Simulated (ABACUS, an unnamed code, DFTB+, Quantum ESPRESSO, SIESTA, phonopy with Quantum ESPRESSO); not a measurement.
# BaV (Pm-3m): zone-centre modes from displaced atoms, part 2 of 2

Is this structure of BaV (Pm-3m) stable at the zone centre?

Quantum ESPRESSO 7.5; DFT PBEsol, plane waves, GBRV ultrasoft pseudopotentials (first level; the others are named where they enter).

So far. Step 2 (A first look): No gap opens on this mesh, so smearing is kept; the start stands at -6.1 GPa. Step 5 (Force constants by phonopy, Quantum ESPRESSO PBEsol …): The lowest optical mode at Γ lies at 159 cm⁻¹.

The structure was built from a prototype and need not be the compound's stable phase.

### Step 6. Relaxing the cell, ABACUS PBEsol

A level has its own equilibrium cell, which is sought here; levels that aren't relaxed below take the first one's cell. Plane waves with PseudoDojo NC potentials: the basis doesn't move with the atoms and converges with the cutoff.

This step: DFT PBEsol, scalar-relativistic, plane waves, PseudoDojo norm-conserving pseudopotentials (ABACUS 3.10.1).

relax.py reads:

```python
import os
import numpy as np
from ase.io import read, write
import re
import subprocess
from ase.calculators.calculator import Calculator, all_changes
from ase.data import atomic_masses, atomic_numbers
from ase.units import Bohr, GPa
from ase.constraints import FixSymmetry
from ase.optimize import BFGS
from ase.filters import FrechetCellFilter

INPUT = """INPUT_PARAMETERS
calculation scf
basis_type pw
dft_functional pbesol
ecutwfc 88.0
pseudo_dir ../pseudo
smearing_method fd
smearing_sigma 0.00735
scf_thr 1e-10
scf_nmax 200
mixing_type broyden
mixing_beta 0.5
symmetry 1
cal_force 1
cal_stress 1
"""
KPT = "K_POINTS\n0\nGamma\n12 12 12 0 0 0\n"


class Abacus(Calculator):
    implemented_properties = ['energy', 'free_energy', 'forces', 'stress']

    def calculate(self, atoms=None, properties=None, system_changes=all_changes):
        super().calculate(atoms, properties, system_changes)
        a, d = self.atoms, self.directory
        elements = list(dict.fromkeys(a.symbols))
        stru = 'ATOMIC_SPECIES\n' + ''.join(f'{e} {atomic_masses[atomic_numbers[e]]:.4f} {e}.upf\n' for e in elements)
        stru += f'\nLATTICE_CONSTANT\n{1 / Bohr:.10f}\n\nLATTICE_VECTORS\n' + ''.join('%.10f %.10f %.10f\n' % tuple(v) for v in a.cell)
        stru += '\nATOMIC_POSITIONS\nDirect\n'
        for e in elements:
            x = a.get_scaled_positions(wrap=False)[a.symbols == e]
            stru += f'\n{e}\n0.0\n{len(x)}\n' + ''.join('%.10f %.10f %.10f 1 1 1\n' % tuple(v) for v in x)
        os.makedirs(d, exist_ok=True)
        for name, text in (('INPUT', INPUT), ('KPT', KPT), ('STRU', stru)):
            open(f'{d}/{name}', 'w').write(text)
        subprocess.run('abacus > abacus.out', shell=True, cwd=d, check=True)
        log = open(f'{d}/OUT.ABACUS/running_scf.log').read()
        if 'convergence has not been achieved' in log:
            raise RuntimeError('SCF not converged')
        rows = lambda head, n, k: np.array([l.split()[-3:] for l in log.split(head)[-1].split('\n') if len(l.split()) == k and re.search(r'\d\.\d', l)][:n], float)
        self.results['energy'] = self.results['free_energy'] = float(re.findall(r'!FINAL_ETOT_IS\s+(\S+)', log)[-1])
        self.results['forces'] = rows('TOTAL-FORCE (eV/Angstrom)', len(a), 4)
        if 'TOTAL-STRESS' in log:
            self.results['stress'] = -rows('TOTAL-STRESS (KBAR)', 3, 3).flat[[0, 4, 8, 5, 2, 1]] * 0.1 * GPa


def calculator(label):
    return Abacus(directory=label)

atoms = read('POSCAR')
atoms.set_constraint(FixSymmetry(atoms, symprec=1e-3))
atoms.calc = calculator('relax')
opt = BFGS(FrechetCellFilter(atoms), trajectory='relax.traj')
if not opt.run(fmax=0.002, steps=80):
    raise RuntimeError('relaxation not converged')
print('cell', atoms.cell.cellpar().round(4), 'volume per atom', round(atoms.get_volume() / len(atoms), 4))
```

POSCAR reads:

```
Ba V 
 1.0000000000000000
     3.6703230999999987    0.0000000000000000    0.0000000000000000
     0.0000000000000000    3.6703230999999987    0.0000000000000000
     0.0000000000000000    0.0000000000000000    3.6703230999999987
 Ba  V  
   1   1
Direct
  0.0000000000000000  0.0000000000000000  0.0000000000000000
  0.5000000000000000  0.5000000000000000  0.5000000000000000
```

On the command line:

```sh
OMP_NUM_THREADS=2 python relax.py
```

Output:

```text
Info: Local MPI proc number: 1,OpenMP thread number: 2,Total thread number: 2,Local thread limit: 64
```

The run was cut off at its time limit.

The time allotted to this level ran out, so this level gives no phonons.

### Step 7. The level's own cell, SIESTA PBEsol DZP

A level has its own equilibrium cell, which is sought here; levels that aren't relaxed below take the first one's cell. Strictly confined atomic orbitals (DZP) keep the basis small; forces then carry an error of the basis and a ripple from the real-space grid.

This step: DFT PBEsol, numerical atomic orbitals (DZP), PseudoDojo norm-conserving pseudopotentials converted to PSML (SIESTA 5.4.2).

relax.py reads:

```python
import os
import numpy as np
from ase.io import read, write
from ase.units import Rydberg
from ase.calculators.siesta import Siesta
from ase.calculators.siesta.parameters import Species
from ase.constraints import FixSymmetry
from ase.optimize import BFGS
from ase.filters import FrechetCellFilter

def calculator(label):
    return Siesta(label='siesta', directory=label, command='mpirun -n 2 siesta < PREFIX.fdf > PREFIX.out', xc='PBEsol', basis_set='DZP',
                  energy_shift=0.002 * Rydberg, mesh_cutoff=800 * Rydberg, spin='non-polarized', pseudo_path=os.path.abspath('pseudo'), symlink_pseudos=True,
                  species=[Species(symbol=e, basis_set='DZP', pseudopotential=e + '.psml') for e in ['Ba', 'V']],
                  fdf_arguments={'kgrid.MonkhorstPack': ['12 0 0 0.0', '0 12 0 0.0', '0 0 12 0.0'], 'SCF.DM.Tolerance': 1e-6, 'MaxSCFIterations': 200, 'SCF.MustConverge': True,
                                 'ElectronicTemperature': '0.1 eV', 'SCF.Mixer.Weight': 0.2, 'SCF.Mixer.History': 8, 'Diag.ParallelOverK': True,
                                 'Grid.CellSampling': ['0.5 0.5 0.0', '0.5 0.0 0.5', '0.0 0.5 0.5']})

atoms = read('POSCAR')
atoms.set_constraint(FixSymmetry(atoms, symprec=1e-3))
atoms.calc = calculator('relax')
opt = BFGS(FrechetCellFilter(atoms), trajectory='relax.traj')
if not opt.run(fmax=0.002, steps=80):
    raise RuntimeError('relaxation not converged')
print('cell', atoms.cell.cellpar().round(4), 'volume per atom', round(atoms.get_volume() / len(atoms), 4))
```

POSCAR is that of step 6.

On the command line:

```sh
python relax.py
```

Output:

```text

```

The run was cut off at its time limit.

The time allotted to this level ran out, so this level gives no phonons.

### Step 8. Displaced cells, DFTB+ GFN1-xTB

Extended tight binding keeps a minimal basis and fitted matrix elements, to save cost against DFT; its parameters were fitted to molecules.

This step: GFN1-xTB tight binding, periodic (DFTB+ 25.1).

forces.py reads:

```python
import os
import numpy as np
from ase.io import read, write
from ase.calculators.dftb import Dftb
from glob import glob

def calculator(label):
    return Dftb(label=label, directory=label, kpts={'size': (8, 8, 8), 'gamma': True}, Hamiltonian_='xTB', Hamiltonian_Method='GFN1-xTB',
                Hamiltonian_SCCTolerance=1e-8, Hamiltonian_MaxSCCIterations=200, Hamiltonian_Filling='Fermi { Temperature [K] = 1160 }',
                Hamiltonian_Mixer='Broyden { MixingParameter = 0.2 }')

forces = []
for name in sorted(glob('POSCAR-*')):
    atoms = read(name, format='vasp')
    atoms.calc = calculator(name.replace('POSCAR', 'disp'))
    forces.append(atoms.get_forces())
    print(name, 'energy', round(atoms.get_potential_energy(), 6), 'eV  largest force', round(float(abs(forces[-1]).max()), 5), 'eV/A', flush=True)
np.save('forces.npy', np.array(forces))
```

POSCAR is that of step 7.

displace.py reads:

```python
import phonopy
from phonopy.interface.calculator import read_crystal_structure, write_supercells_with_displacements

cell, info = read_crystal_structure('POSCAR', interface_mode='vasp')
ph = phonopy.Phonopy(cell, supercell_matrix=[1, 1, 1], primitive_matrix='P')
ph.generate_displacements(distance=0.02)
write_supercells_with_displacements('vasp', ph.supercell, ph.supercells_with_displacements)
ph.save('phonopy_disp.yaml')
print(len(ph.supercells_with_displacements), 'displaced supercells of', len(ph.supercell), 'atoms')
```

On the command line:

```sh
python displace.py
OMP_NUM_THREADS=2 python forces.py
```

Output:

```text
Note: The following floating-point exceptions are signalling: IEEE_INVALID_FLAG IEEE_DIVIDE_BY_ZERO IEEE_UNDERFLOW_FLAG IEEE_DENORMAL
ERROR STOP
```

The run ended with an error: “ERROR STOP Failure in LAPACK routine zpotrf, unable to complete Cholesky factorization of B, info: 20”.

The program stopped before it gave forces, so this level gives no phonons.

### Step 9. Summary of results

- space group after relaxation: Pm-3m
- highest optical zone-centre mode (no LO-TO term) (first level): 159.2 cm⁻¹

What this shows: With Quantum ESPRESSO PBEsol the optical modes of BaV at the zone centre lie at 159 cm⁻¹, so it is stable at Γ. No phonons were obtained from ABACUS PBEsol, SIESTA PBEsol DZP and DFTB+ GFN1-xTB. Fitted and semiempirical models are trusted only near the systems that they were fitted to. These are harmonic frequencies at zero temperature: anharmonic shifts and linewidths and thermal expansion are left out. Spin-orbit coupling is left out, which can matter for the heavy elements here. In a metal the frequencies hang on the k mesh and the smearing, most of all near Kohn anomalies. The runs are without spin polarisation, although the cell has an odd electron count or an open d or f shell, so a magnetic state was not tested. The unnamed code's run uses PAW files made for PBE under another functional. The structure is a hypothetical one, built on a prototype.

[Host names and launcher messages were left out of these logs when they were recorded.]

[Logs are printed without paths, hosts, clocks, repeated set-up lines and the standing remarks that a program may print on its own settings, such as how far it seeks lower states.]

[Hosts, paths, dates, database ids (printed as entryN), source tags and the programs' standing remarks are cut or masked in the printed files.]
